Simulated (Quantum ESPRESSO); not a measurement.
# 1T-HfO2, 2 layers, AA stacking: a series in the field along the normal, part 2 of 4

What law, if any, do the results for 1T-HfO2, 2 layers, AA stacking follow against the field along the normal?

Quantum ESPRESSO 7.5; plane-wave DFT, PBE, GBRV ultrasoft pseudopotentials.

So far. Step 2 (Relaxing cell and ions of the reference):  The last row is no step: it is a fresh SCF in the final cell with a new plane-wave basis, -0 meV from the row before.

**3. Self-consistent run, 0 V/Å**

The self-consistent run of this member.

Level of this step: plane-wave DFT, PBE, GBRV ultrasoft pseudopotentials (Quantum ESPRESSO 7.5).

m0.scf.in

```
&control
  prefix = 'm0.scf'
  outdir = './out'
  pseudo_dir = './pseudo'
  calculation = 'scf'
  tprnfor = .true.
  tefield = .true.
  dipfield = .true.
/
&system
  ibrav = 0
  nat = 6
  ntyp = 2
  ecutwfc = 40
  ecutrho = 200
  occupations = 'smearing'
  smearing = 'fd'
  degauss = 0.002
  edir = 3
  emaxpos = 0.97
  eopreg = 0.04
  eamp = 0.0
  nbnd = 30
/
&electrons
  conv_thr = 1e-09
  mixing_beta = 0.4
  electron_maxstep = 120
  mixing_mode = 'plain'
/
ATOMIC_SPECIES
  O   15.9990  o_pbe_v1.2.uspp.F.UPF
  Hf  178.4900  hf_pbe_v1.uspp.F.UPF
CELL_PARAMETERS angstrom
  3.23619775900000 0.00000000000000 0.00000000000000
  -1.61809888000000 2.80262947100000 0.00000000000000
  0.00000000000000 0.00000000000000 25.23718175200000
ATOMIC_POSITIONS crystal
  O   0.666666666700 0.333333333300 0.367579903700
  Hf  0.000000000000 0.000000000000 0.406006592500
  O   0.333333333300 0.666666666700 0.444368370100
  O   0.666666666700 0.333333333300 0.555631629900
  Hf  0.000000000000 0.000000000000 0.593993407500
  O   0.333333333300 0.666666666700 0.632420096300
K_POINTS automatic
  12 12 1 0 0 0
```

On the command line:

```bash
$ OMP_NUM_THREADS=1 mpirun -n 4 pw.x -nk 4 -in m0.scf.in > m0.scf.out
```

The program printed:

```text
[banner, memory and clock lines left out]
Program PWSCF v.7.5 starts
[citation notice left out]

[...]
bravais-lattice index     =            0
     lattice parameter (alat)  =       6.1155  a.u.
     unit-cell volume          =    1544.6788 (a.u.)^3
     number of atoms/cell      =            6
     number of atomic types    =            2
     number of electrons       =        48.00
     number of Kohn-Sham states=           30
     kinetic-energy cutoff     =      40.0000  Ry
     charge density cutoff     =     200.0000  Ry
     scf convergence threshold =      1.0E-09
     mixing beta               =       0.4000
     number of iterations used =            8  plain     mixing
     Exchange-correlation= SLA  PW   PBE  PBE
                           (   1   4   3   4   0   0   0)

[...]
PseudoPot. # 1 for O  read from file:
     ./pseudo/o_pbe_v1.2.uspp.F.UPF
     Pseudo is Ultrasoft + core correction, Zval =  6.0
     Generated by new atomic code, or converted to UPF format
     Using radial grid of  737 points,  5 beta functions with:
                l(1) =   0
                l(2) =   0
                l(3) =   1
                l(4) =   1
                l(5) =   2
     Q(r) pseudized with  8 coefficients,  rinner =    0.900   0.900   0.900
                                                       0.900   0.900

     PseudoPot. # 2 for Hf read from file:
     ./pseudo/hf_pbe_v1.uspp.F.UPF
     Pseudo is Ultrasoft + core correction, Zval = 12.0
     Generated by new atomic code, or converted to UPF format
     Using radial grid of  921 points,  8 beta functions with:
                l(1) =   0
                l(2) =   0
                l(3) =   0
                l(4) =   1
                l(5) =   1
                l(6) =   2
                l(7) =   2
                l(8) =   3
     Q(r) pseudized with  6 coefficients,  rinner =    1.200   1.200   1.200
                                                       1.200   1.200   1.200
                                                       1.200

     atomic species   valence    mass     pseudopotential
     O                 6.00    15.99900     O ( 1.00)
     Hf               12.00   178.49000     Hf( 1.00)

     No symmetry found

[...]
number of k points=    74  Fermi-Dirac smearing, width (Ry)=  0.0020
[...]
Dense  grid:    73853 G-vectors     FFT dimensions: (  27,  27, 216)

     Smooth grid:    52921 G-vectors     FFT dimensions: (  25,  25, 200)

     Check: negative core charge=   -0.000018

     Initial potential from superposition of free atoms

     starting charge      44.0000, renormalised to      48.0000

     negative rho (up, down):  2.290E-01 0.000E+00

     Adding external electric field

     Computed dipole along edir(3) :
        Dipole                0.0000 Ry au,          0.0000 Debye
        Dipole field          0.0000 Ry au,

        Potential amp.       -0.0000 Ry
        Total length         45.7837 bohr

     Starting wfcs are   42 randomized atomic wfcs

     per-process dynamical memory:   116.7 Mb

     Self-consistent Calculation

     iteration #  1     ecut=    40.00 Ry     beta= 0.40
     Davidson diagonalization with overlap
     ethr =  1.00E-02,  avg # of iterations =  8.3

     negative rho (up, down):  2.217E-01 0.000E+00

     Adding external electric field

     Computed dipole along edir(3) :
        Dipole                0.0001 Ry au,          0.0002 Debye
        Dipole field          0.0000 Ry au,

        Potential amp.       -0.0001 Ry
        Total length         45.7837 bohr

     total energy              =    -447.84563574 Ry
     estimated scf accuracy    <       2.02983417 Ry

     iteration #  2     ecut=    40.00 Ry     beta= 0.40
[...]
negative rho (up, down):  2.207E-01 0.000E+00

[...]
Dipole                0.0002 Ry au,          0.0006 Debye
[...]
total energy              =    -447.96523079 Ry
     estimated scf accuracy    <       0.35598863 Ry

     iteration #  3     ecut=    40.00 Ry     beta= 0.40
[...]
negative rho (up, down):  2.225E-01 0.000E+00

[...]
Dipole               -0.0000 Ry au,         -0.0000 Debye
[...]
total energy              =    -447.98913167 Ry
     estimated scf accuracy    <       0.04284067 Ry

     iteration #  4     ecut=    40.00 Ry     beta= 0.40
[...]
c_bands:  1 eigenvalues not converged
[...]
negative rho (up, down):  2.241E-01 0.000E+00

[...]
Dipole                0.0004 Ry au,          0.0009 Debye
[...]
total energy              =    -447.99717771 Ry
     estimated scf accuracy    <       0.00238020 Ry

     iteration #  5     ecut=    40.00 Ry     beta= 0.40
[...]
negative rho (up, down):  2.245E-01 0.000E+00

[...]
Dipole               -0.0003 Ry au,         -0.0007 Debye
[...]
total energy              =    -447.99774192 Ry
     estimated scf accuracy    <       0.00089022 Ry

     iteration #  6     ecut=    40.00 Ry     beta= 0.40
[...]
negative rho (up, down):  2.249E-01 0.000E+00

[...]
Dipole               -0.0001 Ry au,         -0.0001 Debye
[...]
total energy              =    -447.99790747 Ry
     estimated scf accuracy    <       0.00012681 Ry

[...]
iteration # 10     ecut=    40.00 Ry     beta= 0.40
[...]
negative rho (up, down):  2.249E-01 0.000E+00

[...]
Dipole               -0.0000 Ry au,         -0.0000 Debye
[...]
total energy              =    -447.99790710 Ry
     estimated scf accuracy    <       0.00000005 Ry

     iteration # 11     ecut=    40.00 Ry     beta= 0.40
[...]
negative rho (up, down):  2.249E-01 0.000E+00

[...]
Dipole                0.0000 Ry au,          0.0000 Debye
[...]
total energy              =    -447.99790710 Ry
     estimated scf accuracy    <       0.00000014 Ry

     iteration # 12     ecut=    40.00 Ry     beta= 0.40
[...]
negative rho (up, down):  2.249E-01 0.000E+00

[...]
Dipole                0.0000 Ry au,          0.0000 Debye
[...]
total energy              =    -447.99790714 Ry
     estimated scf accuracy    <          9.4E-09 Ry

     iteration # 13     ecut=    40.00 Ry     beta= 0.40
[...]
negative rho (up, down):  2.249E-01 0.000E+00

[...]
Dipole                0.0000 Ry au,          0.0000 Debye
[...]
End of self-consistent calculation

          k = 0.0000 0.0000 0.0000 (  6589 PWs)   bands (ev):

   -62.4551 -62.4551 -31.3386 -31.3358 -30.8689 -30.8689 -30.8689 -30.8689
   -19.4534 -19.4039 -17.5777 -17.5144  -5.9600  -5.9600  -5.9475  -5.9475
    -5.8152  -5.4301  -3.2840  -2.7206  -2.6491  -2.6491  -2.6207  -2.6207
     2.8176   2.8176   2.8537   2.8537   3.0600   3.4847

          k = 0.0000 0.0962 0.0000 (  6585 PWs)   bands (ev):

   -62.4526 -62.4526 -31.3269 -31.3242 -30.9288 -30.9287 -30.8793 -30.8793
   -19.3409 -19.2920 -17.6469 -17.5869  -5.9544  -5.9158  -5.8755  -5.8609
    -5.7013  -5.3567  -3.1924  -2.9301  -2.9116  -2.7509  -2.7161  -2.6200
     2.7992   2.8442   2.9836   3.0186   3.2940   3.6519

[...]
the Fermi energy is     0.8986 ev

!    total energy              =    -447.99790714 Ry
     estimated scf accuracy    <          6.4E-10 Ry
     smearing contrib. (-TS)   =       0.00000000 Ry
     internal energy E=F+TS    =    -447.99790714 Ry

     The total energy is F=E-TS. E is the sum of the following terms:
     one-electron contribution =   -3193.86738218 Ry
     hartree contribution      =    1602.21691298 Ry
     xc contribution           =    -180.95703972 Ry
     ewald contribution        =    1324.60960179 Ry
     electric field correction =       0.00000000 Ry

     convergence has been achieved in  13 iterations

     negative rho (up, down):  2.249E-01 0.000E+00

     Forces acting on atoms (cartesian axes, Ry/au):

     atom    1 type  1   force =    -0.00000001    0.00000000   -0.00106592
     atom    2 type  2   force =    -0.00000000   -0.00000002   -0.00292593
     atom    3 type  1   force =    -0.00000000    0.00000001   -0.00045317
     atom    4 type  1   force =    -0.00000000   -0.00000001    0.00045331
     atom    5 type  2   force =    -0.00000000    0.00000001    0.00292471
     atom    6 type  1   force =     0.00000002    0.00000000    0.00106699

     Total force =     0.004450     Total SCF correction =     0.000042

[...]
```

Elapsed: 99 s, on 4 MPI ranks of Arm Neoverse V2, shared host; peak memory 1.1 GiB.

Read from the output:

| Item | Value |
| --- | --- |
| free energy | -6095.3220 eV |
| Fermi energy | 0.8986 eV |
| dipole along the normal | 0 e·Å |
| valence top, on the run's zero | -2.365 eV |
| conduction bottom, on the run's zero | 2.428 eV |
| gap by band count | 4.793 eV |

**4. Potential by pp.x, 0 V/Å**

plot_num = 11 writes the bare and Hartree potential, from which vacuum levels or, in a crystal, the mean potential are read.

m0.pot.in

```
&inputpp
  prefix = 'm0.scf'
  outdir = './out'
  filplot = 'm0.pot.dat'
  plot_num = 11
/
```

On the command line:

```bash
$ OMP_NUM_THREADS=1 mpirun -n 4 pp.x -in m0.pot.in > m0.pot.out
```

The program printed:

```text
[banner, memory and clock lines left out]
Program POST-PROC v.7.5 starts

          URL

     ./out/m0.scf.save/

     IMPORTANT: XC functional enforced from input :
     Exchange-correlation= PBE
                           (   1   4   3   4   0   0   0)
     Any further DFT definition will be discarded
     Please, verify this is what you really want

     Check: negative core charge=   -0.000018

     negative rho (up, down):  2.249E-01 0.000E+00

     Adding external electric field

     Computed dipole along edir(3) :
        Dipole                0.0000 Ry au,          0.0000 Debye
        Dipole field          0.0000 Ry au,

        Potential amp.       -0.0000 Ry
        Total length         45.7837 bohr

     Calling punch_plot, plot_num =  11

     Adding external electric field

     Computed dipole along edir(3) :
        Dipole                0.0000 Ry au,          0.0000 Debye
        Dipole field          0.0000 Ry au,

        Potential amp.       -0.0000 Ry
        Total length         45.7837 bohr

     Writing data to file  m0.pot.dat
     Message from routine chdens:
     namelist plot not found or invalid, exiting
```

Run time: 0.95 s. Hardware: 4 MPI ranks; peak memory 0.14 GiB; 3.3 s of CPU time.

Read from the output:

```
slope of the potential above                                          : 7.76e-6 eV/Å
upper vacuum line continued to the top atoms, over the valence top    : 7.888 eV
slope of the potential below                                          : 7.14e-6 eV/Å
lower vacuum line continued to the bottom atoms, over the valence top : 7.889 eV
vacuum level at the upper face over the valence top of the mesh       : 7.889 eV
vacuum level at the lower face over the valence top of the mesh       : 7.889 eV
```

The potential energy, planar mean oscillates, so the rows of the table below give means over windows of 1 Å about each position, cut where the curve ends. Its maxima inside the range that stand out by 2 % of the span (Å: eV): 10.3: -5.11, 12.6: 7.49, 15.0: -5.11. Its minima: 9.5: -8.59, 11.1: -8.52, 14.1: -8.52, 15.8: -8.59.

Electrostatic potential energy of an electron, with the sawtooth; zero at the highest filled level of the SCF mesh. Table of potential energy, planar mean by z; means over each step:

```csv
z (Å),"potential energy, planar mean (eV)"
0,7.89
1,7.89
2,7.89
3,7.89
4,7.89
5,7.89
6,7.89
7,7.87
8,7.42
9,-1.58
10,-6.19
11,-6.64
12,5.11
13,6.61
14,-4.87
15,-5.84
16,-4.66
17,6.80
18,7.85
19,7.89
20,7.89
21,7.89
22,7.89
23,7.89
24,7.89
25,7.89
```

(Continued in part 3 of 4.)

[Logs are printed without paths, hosts, clocks, repeated set-up lines and the standing remarks that a program may print on its own settings, such as how far it seeks lower states.]

[Hosts, paths, dates, database ids (printed as entryN), source tags and the programs' standing remarks are cut or masked in the printed files.]

[Maps of the electrostatic potential energy from the unnamed code leave out the sawtooth potential of an applied field or a dipole correction, so their vacuum need not be flat; planar profiles and work functions include it.]
